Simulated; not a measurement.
# Amorphous P2O5: valence band and core levels, part 3 of 8

Wanted: XPS lines and valence band of amorphous P2O5, from a random start taken through short hot and cool dynamics.

DFT, LDA, plane-wave PAW, scalar-relativistic; PAW set soft_1.

So far. Step 3 (Dynamics at 2200 K): Beyond half the shortest lattice vector, 4.0 Å, g(r) counts periodic images.

## (4) Dynamics at 1210 K

A short run with the thermostat set to 1210 K, starting from rest and too brief to equilibrate, lets it settle further; the cutoff and mesh are cut down, since only a plausible structure is wanted.

input.yaml

```yaml
crystal:
  lattice:
    - [8.0021123921, 0.0, 0.0]
    - [0.0, 8.0021123921, 0.0]
    - [0.0, 0.0, 8.0021123921]
  atoms:
    - { symbol: P, position: [0.7243031703, 0.9158600596, 0.6567992363] }
    - { symbol: P, position: [0.290848368, 0.1097331507, 0.4269417987] }
    - { symbol: P, position: [0.0623645582, 0.1321993708, 0.1293500774] }
    - { symbol: P, position: [1.0984100392, 0.8399233484, 0.5692399144] }
    - { symbol: P, position: [0.9104749774, 0.4646042147, 0.495406646] }
    - { symbol: P, position: [0.5848135953, 0.2549497871, 0.5882324085] }
    - { symbol: P, position: [0.5698383412, 0.8323277267, 0.3314710548] }
    - { symbol: P, position: [0.7697510224, 0.8700116127, 0.1188101722] }
    - { symbol: P, position: [0.9637606881, 0.4607409137, 0.1112611447] }
    - { symbol: P, position: [0.5992119873, 0.4445838158, 0.9918301062] }
    - { symbol: O, position: [0.2803560325, 0.4388826086, 0.7243118791] }
    - { symbol: O, position: [0.5690556508, 0.3774318134, 0.1525610367] }
    - { symbol: O, position: [0.8203476834, 0.5445672776, 1.0371733868] }
    - { symbol: O, position: [0.2051320099, 1.0353553682, 0.5720395618] }
    - { symbol: O, position: [-0.0883890401, 0.9554841437, 0.6245586383] }
    - { symbol: O, position: [0.9052551044, 0.5307341074, 0.3062123792] }
    - { symbol: O, position: [0.6459958942, 1.0568976121, 0.5555122898] }
    - { symbol: O, position: [0.5622910851, 0.2627905716, 0.7867235969] }
    - { symbol: O, position: [0.4237077756, 0.9802343808, 0.3464304914] }
    - { symbol: O, position: [0.7391837187, 0.9404282677, 1.3079525465] }
    - { symbol: O, position: [0.7338450771, 0.3826173086, 0.5341892382] }
    - { symbol: O, position: [-0.3177147044, 0.8511058488, 0.8191179832] }
    - { symbol: O, position: [0.0469065706, 0.83031282, 0.4024384887] }
    - { symbol: O, position: [-0.0686571283, -0.0002979708, 0.1221546163] }
    - { symbol: O, position: [0.1681626484, 1.1228437965, 0.9825964795] }
    - { symbol: O, position: [0.2177428388, 0.7748975792, 0.6939801517] }
    - { symbol: O, position: [0.5810818822, 0.7385175595, 0.4919935527] }
    - { symbol: O, position: [-0.098114476, 0.2693699848, 0.1307074865] }
    - { symbol: O, position: [0.1445789743, 0.4011181567, 0.768425095] }
    - { symbol: O, position: [0.1959702711, 0.1843427909, 0.2809755752] }
    - { symbol: O, position: [0.5477106992, 0.750757184, 0.1573938268] }
    - { symbol: O, position: [0.8985356128, 0.6323356851, 0.607618421] }
    - { symbol: O, position: [0.1126958, 0.5510045502, 0.0801935721] }
    - { symbol: O, position: [0.0610631844, 0.3452736272, 0.5370188894] }
    - { symbol: O, position: [0.4126121221, 0.2688395234, 0.4944942497] }
kpoints:
  mp_grid: { grid: [1, 1, 1] }
scf:
  occupations: { method: fermi_dirac, width: 0.1 }
  n_extra_bands: 23
hamiltonian:
  xc: lda
  pseudopotentials: { kind: paw, paw: { folder: soft_1 }, xc_functional: pbe }
output:
  forces: true
basis:
  ecutwfc: 320
md:
  timestep: 1.5
  n_steps: 396
  ensemble: nvt_langevin
  temperature: 1210
  seed: 1
```

Started as:

```console
dft run input.yaml --threads 8 --pin off --max-ram 23552MiB --backend cpu --events-out ev --progress --plain --runs-dir out
```

Numbers of over 12 decimals in the logs are rounded to 6 here.

What it wrote:

```text
[...]
Crystal: 35 atoms, lattice volume = 512.406 Å³
Basis set: ecut = 320 eV, 6667 PW (Γ)
Bands: 123, of which v1, the nominal top of the filled ones, is band 100 counted from 1 (99 counted from 0)
Symmetry: 1 space group operations
k-points: 1
[...]
SCF iter   1: F=—  HF=-21136.516740 eV  |F-HF|=—  |Δ(HF+E_count)|=         —  Δρ=1.04e-1  dr2=5.28e1  ethr=3.10e-3  ⟨swp⟩=7.0  Hψ=618  notcnv=0  defer=6
[...]
SCF iter  29: F=-21120.623449 eV  HF=-21120.623449 eV  |F-HF|=2.92e-8  |Δ(HF+E_count)|=   7.41e-9  Δρ=2.64e-6  dr2=3.44e-8  ethr=1.75e-11  ⟨swp⟩=3.0  Hψ=469  notcnv=0
SCF 1 converged in 29 iterations: F = -21120.623449 eV  dr2 = 3.44e-8
[...]
md step     0: t =     0.00 fs  T =     0.0 K  F+E_penalty+E_count = -21120.62344867 eV  E_kin = 0.000000 eV  (29 SCF iters)
[...]
SCF iter  15: F=-21120.861649 eV  HF=-21120.861649 eV  |F-HF|=1.08e-8  |Δ(HF+E_count)|=   5.60e-9  Δρ=1.61e-6  dr2=1.36e-8  ethr=1.75e-11  ⟨swp⟩=6.0  Hψ=440  notcnv=0
SCF 2 converged in 15 iterations: F = -21120.861649 eV  dr2 = 1.36e-8
md step     1: t =     1.50 fs  T =    86.4 K  F+E_penalty+E_count = -21120.86164944 eV  E_kin = 0.390777 eV  (15 SCF iters)
[...]
SCF iter  16: F=-21121.534479 eV  HF=-21121.534479 eV  |F-HF|=1.69e-8  |Δ(HF+E_count)|=   7.35e-9  Δρ=1.93e-6  dr2=2.25e-8  ethr=1.75e-11  ⟨swp⟩=5.0  Hψ=435  notcnv=0
SCF 3 converged in 16 iterations: F = -21121.534479 eV  dr2 = 2.25e-8
md step     2: t =     3.00 fs  T =   304.0 K  F+E_penalty+E_count = -21121.53447890 eV  E_kin = 1.375167 eV  (16 SCF iters)
[... from here on, the SCF cycles and remarks between the steps are left out ...]
md step     3: t =     4.50 fs  T =   514.2 K  F+E_penalty+E_count = -21122.40994200 eV  E_kin = 2.326122 eV  (19 SCF iters)
md step     4: t =     6.00 fs  T =   743.7 K  F+E_penalty+E_count = -21123.24181401 eV  E_kin = 3.364707 eV  (20 SCF iters)
md step     5: t =     7.50 fs  T =   939.7 K  F+E_penalty+E_count = -21123.89962143 eV  E_kin = 4.251430 eV  (16 SCF iters)
md step     6: t =     9.00 fs  T =  1038.0 K  F+E_penalty+E_count = -21124.25210936 eV  E_kin = 4.696134 eV  (15 SCF iters)
md step     7: t =    10.50 fs  T =  1114.7 K  F+E_penalty+E_count = -21124.30578979 eV  E_kin = 5.043047 eV  (15 SCF iters)
md step     8: t =    12.00 fs  T =  1104.7 K  F+E_penalty+E_count = -21124.19002161 eV  E_kin = 4.997563 eV  (15 SCF iters)
md step     9: t =    13.50 fs  T =  1043.0 K  F+E_penalty+E_count = -21124.07177749 eV  E_kin = 4.718612 eV  (15 SCF iters)
md step    10: t =    15.00 fs  T =   990.5 K  F+E_penalty+E_count = -21124.11665633 eV  E_kin = 4.481259 eV  (18 SCF iters)
md step    11: t =    16.50 fs  T =   998.4 K  F+E_penalty+E_count = -21124.36555418 eV  E_kin = 4.516902 eV  (10 SCF iters)
md step    12: t =    18.00 fs  T =  1112.1 K  F+E_penalty+E_count = -21124.74864261 eV  E_kin = 5.031082 eV  (15 SCF iters)
md step    13: t =    19.50 fs  T =  1227.8 K  F+E_penalty+E_count = -21125.13775627 eV  E_kin = 5.554883 eV  (15 SCF iters)
md step    14: t =    21.00 fs  T =  1290.6 K  F+E_penalty+E_count = -21125.42111945 eV  E_kin = 5.838626 eV  (15 SCF iters)
md step    15: t =    22.50 fs  T =  1331.9 K  F+E_penalty+E_count = -21125.55282580 eV  E_kin = 6.025801 eV  (14 SCF iters)
md step    16: t =    24.00 fs  T =  1281.7 K  F+E_penalty+E_count = -21125.52777742 eV  E_kin = 5.798368 eV  (15 SCF iters)
md step    17: t =    25.50 fs  T =  1207.2 K  F+E_penalty+E_count = -21125.41164711 eV  E_kin = 5.461481 eV  (16 SCF iters)
md step    18: t =    27.00 fs  T =  1154.7 K  F+E_penalty+E_count = -21125.25131127 eV  E_kin = 5.223826 eV  (16 SCF iters)
md step    19: t =    28.50 fs  T =  1179.1 K  F+E_penalty+E_count = -21125.07680996 eV  E_kin = 5.334476 eV  (14 SCF iters)
md step    20: t =    30.00 fs  T =  1126.5 K  F+E_penalty+E_count = -21124.92441447 eV  E_kin = 5.096262 eV  (17 SCF iters)
md step    21: t =    31.50 fs  T =  1105.4 K  F+E_penalty+E_count = -21124.80876166 eV  E_kin = 5.000788 eV  (15 SCF iters)
md step    22: t =    33.00 fs  T =  1071.0 K  F+E_penalty+E_count = -21124.72152029 eV  E_kin = 4.845441 eV  (16 SCF iters)
md step    23: t =    34.50 fs  T =  1122.8 K  F+E_penalty+E_count = -21124.64693365 eV  E_kin = 5.079638 eV  (13 SCF iters)
md step    24: t =    36.00 fs  T =  1113.7 K  F+E_penalty+E_count = -21124.60138203 eV  E_kin = 5.038654 eV  (15 SCF iters)
md step    25: t =    37.50 fs  T =  1077.3 K  F+E_penalty+E_count = -21124.60009155 eV  E_kin = 4.873983 eV  (14 SCF iters)
md step    26: t =    39.00 fs  T =  1103.8 K  F+E_penalty+E_count = -21124.65932356 eV  E_kin = 4.993547 eV  (16 SCF iters)
md step    27: t =    40.50 fs  T =  1065.3 K  F+E_penalty+E_count = -21124.75116084 eV  E_kin = 4.819477 eV  (16 SCF iters)
md step    28: t =    42.00 fs  T =  1071.8 K  F+E_penalty+E_count = -21124.91178661 eV  E_kin = 4.848884 eV  (17 SCF iters)
md step    29: t =    43.50 fs  T =  1168.4 K  F+E_penalty+E_count = -21125.14602359 eV  E_kin = 5.285918 eV  (17 SCF iters)
md step    30: t =    45.00 fs  T =  1249.5 K  F+E_penalty+E_count = -21125.36541449 eV  E_kin = 5.652916 eV  (19 SCF iters)
md step    31: t =    46.50 fs  T =  1288.8 K  F+E_penalty+E_count = -21125.50107275 eV  E_kin = 5.830780 eV  (15 SCF iters)
md step    32: t =    48.00 fs  T =  1263.1 K  F+E_penalty+E_count = -21125.52143715 eV  E_kin = 5.714217 eV  (17 SCF iters)
md step    33: t =    49.50 fs  T =  1256.7 K  F+E_penalty+E_count = -21125.43088393 eV  E_kin = 5.685421 eV  (15 SCF iters)
md step    34: t =    51.00 fs  T =  1243.6 K  F+E_penalty+E_count = -21125.32430013 eV  E_kin = 5.626200 eV  (17 SCF iters)
md step    35: t =    52.50 fs  T =  1285.1 K  F+E_penalty+E_count = -21125.27932331 eV  E_kin = 5.813798 eV  (14 SCF iters)
SCF iter   1: F=—  HF=-21125.366631 eV  |F-HF|=—  |Δ(HF+E_count)|=         —  Δρ=1.03e-3  dr2=6.37e-3  ethr=8.90e-6  ⟨swp⟩=6.0  Hψ=378  notcnv=0  defer=14
[...]
SCF iter  16: F=-21125.365584 eV  HF=-21125.365584 eV  |F-HF|=8.08e-9  |Δ(HF+E_count)|=   4.97e-9  Δρ=2.02e-6  dr2=1.36e-8  ethr=1.75e-11  ⟨swp⟩=5.0  Hψ=424  notcnv=0
SCF 37 converged in 16 iterations: F = -21125.365584 eV  dr2 = 1.36e-8
[...]
md step    36: t =    54.00 fs  T =  1325.9 K  F+E_penalty+E_count = -21125.36558372 eV  E_kin = 5.998602 eV  (16 SCF iters)
SCF iter   1: F=—  HF=-21125.551653 eV  |F-HF|=—  |Δ(HF+E_count)|=         —  Δρ=7.36e-4  dr2=2.60e-3  ethr=3.19e-5  ⟨swp⟩=7.0  Hψ=306  notcnv=0  defer=14
[...]
SCF iter  15: F=-21125.550679 eV  HF=-21125.550679 eV  |F-HF|=1.75e-8  |Δ(HF+E_count)|=   4.09e-9  Δρ=1.95e-6  dr2=2.03e-8  ethr=1.75e
```

Run time: 6.8 min. Hardware: 8 threads of Arm Neoverse V1, shared host; peak memory 0.33 GiB; 43 min of CPU time.

The trajectory, sampled:

```
time (fs)  T (K)  potential (meV/atom)
      0.0      0                   0.0
     39.0   1104                -115.3
     79.5   1034                -131.0
    118.5   1042                -138.8
    159.0   1005                -154.6
    198.0   1058                -115.5
    237.0   1329                -149.5
    277.5   1350                -175.6
    316.5   1097                -139.5
    357.0   1247                -185.2
    396.0   1256                -166.5
    435.0   1268                -154.6
    475.5   1279                -177.8
    514.5   1111                -186.4
    555.0   1082                -211.8
    594.0   1208                -188.3
```

Mean square displacement at the end: P 0.39 Å², O 0.69 Å².

Positions (Å) and forces (eV/Å) at 594.0 fs:

```xyz
35
Lattice="8.002 0.000 0.000 0.000 8.002 0.000 0.000 0.000 8.002" Properties=species:S:1:pos:R:3:forces:R:3 pbc="T T T"
P     4.890    7.486    5.596    1.623    2.412   -4.232
P     2.140    0.913    3.486   -5.009   -3.933   -3.878
P     0.436    1.347    0.934    0.803    1.250    0.711
P     7.475    6.377    4.967    4.172   -1.199   -3.351
P     6.915    3.669    4.057    0.310   -3.224    0.164
P     4.225    2.358    4.814    1.392    1.331    1.343
P     4.280    6.704    2.895   -0.768    2.337   -3.808
P     6.943    6.817    1.654   -0.800   -1.828    2.843
P     7.239    3.772    1.126   -1.915    1.119    0.231
P     4.248    3.391    8.718    0.513   -0.852   -1.090
O     2.434    5.043    6.337    0.096    0.644    2.278
O     4.461    1.948    0.940   -0.170    0.879    0.461
O     5.910    4.052    8.308    0.928   -0.177    1.322
O     1.227    8.259    4.380    0.408    0.283    0.594
O    -1.500    7.366    5.542   -4.790    1.982    0.889
O     6.820    4.389    2.671    0.812   -1.486   -1.825
O     4.634    8.888    4.804    1.777   -3.446    0.224
O     4.316    2.717    6.244   -1.293    0.725   -0.792
O     3.247    7.983    2.897    0.766   -2.413   -1.954
O     5.514    7.482   10.253    0.207    0.439    0.443
O     5.322    3.195    3.995   -1.179   -0.702    0.338
O    -3.713    7.339    6.843   -1.362   -0.668    3.320
O    -0.497    6.552    3.374   -0.002    0.675    0.691
O    -0.064   -0.048    1.351   -1.258   -1.295   -0.723
O     1.028    9.602    7.661    0.015   -0.433   -1.040
O     0.602    6.357    5.862    0.834    0.450    0.256
O     4.310    6.576    4.403    1.561   -1.074    3.231
O    -0.785    2.232    1.382   -1.528   -0.471   -0.230
O     2.595    4.549    5.292    0.223   -1.028   -2.367
O     1.245    1.562    2.195    4.327   -0.135    3.174
O     4.124    5.438    2.180   -0.801    0.382    0.737
O     6.962    4.889    5.074   -1.820   -2.474   -0.664
O     0.567    4.179    0.719    0.052    0.901   -0.200
O    -0.184    2.453    4.230   -2.385    3.831   -0.009
O     2.975    2.064    3.738    4.262    7.197    2.912
```

From the last frames. Table of pair distribution g(r) by r; read off at these points:

```
r (Å)    O–O    O–P    P–P
 0.04      0      0      0
 0.18      0      0      0
 0.32      0      0      0
 0.46      0      0      0
 0.67      0      0      0
 0.81      0      0      0
 0.95      0      0      0
 1.09      0      0      0
 1.23  0.776      0      0
 1.37      0  0.312      0
 1.51      0   9.51      0
 1.65      0   4.41      0
 1.86      0   1.44      0
 2.00      0      0      0
 2.14      0      0      0
 2.28   1.57      0      0
 2.35   2.16      0      0
 2.42   1.76      0      0
 2.56   3.49  0.490      0
 2.70   1.76      0  0.801
 2.84   1.22  0.398   1.99
 2.91  0.855  0.276   4.48
 3.05  0.377  0.282   3.61
 3.19  0.689   1.00   1.15
 3.33  0.190  0.526  0.658
 3.47  0.698  0.824      0
 3.61   1.00   1.16      0
 3.75  0.747   1.95  0.311
 3.96   1.27   1.58   1.86
 4.03   1.37   1.72  0.359
 4.10   1.18  0.955  0.434
 4.24  0.948   1.10   1.62
 4.38  0.791  0.867  0.836
 4.52   1.03  0.914   1.28
 4.66   1.20  0.497  0.739
 4.80   1.50  0.721  0.380
 4.87   1.57   1.13  0.307
 4.94   1.34  0.370   1.31
 5.15  0.862   1.14   1.54
 5.29  0.767   1.23  0.781
 5.43  0.997  0.781   1.78
 5.57  0.804   1.08   1.55
```

Beyond half the shortest lattice vector, 4.0 Å, g(r) counts periodic images.

This step gave:

```
free energy             : -21127.2134 eV
energy at zero smearing : -21127.0749 eV
smearing term TS        : 0.2770 eV
Fermi energy            : 3.381 eV
```

(Part 3 of 8 ends here.)

[Logs are printed without paths, hosts, clocks, repeated set-up lines and the standing remarks that a program may print on its own settings, such as how far it seeks lower states.]

[Hosts, paths, dates, database ids (printed as entryN), source tags and the programs' standing remarks are cut or masked in the printed files.]

[Maps of the electrostatic potential energy from the program leave out the sawtooth potential of an applied field or a dipole correction, so their vacuum need not be flat; work functions include it.]
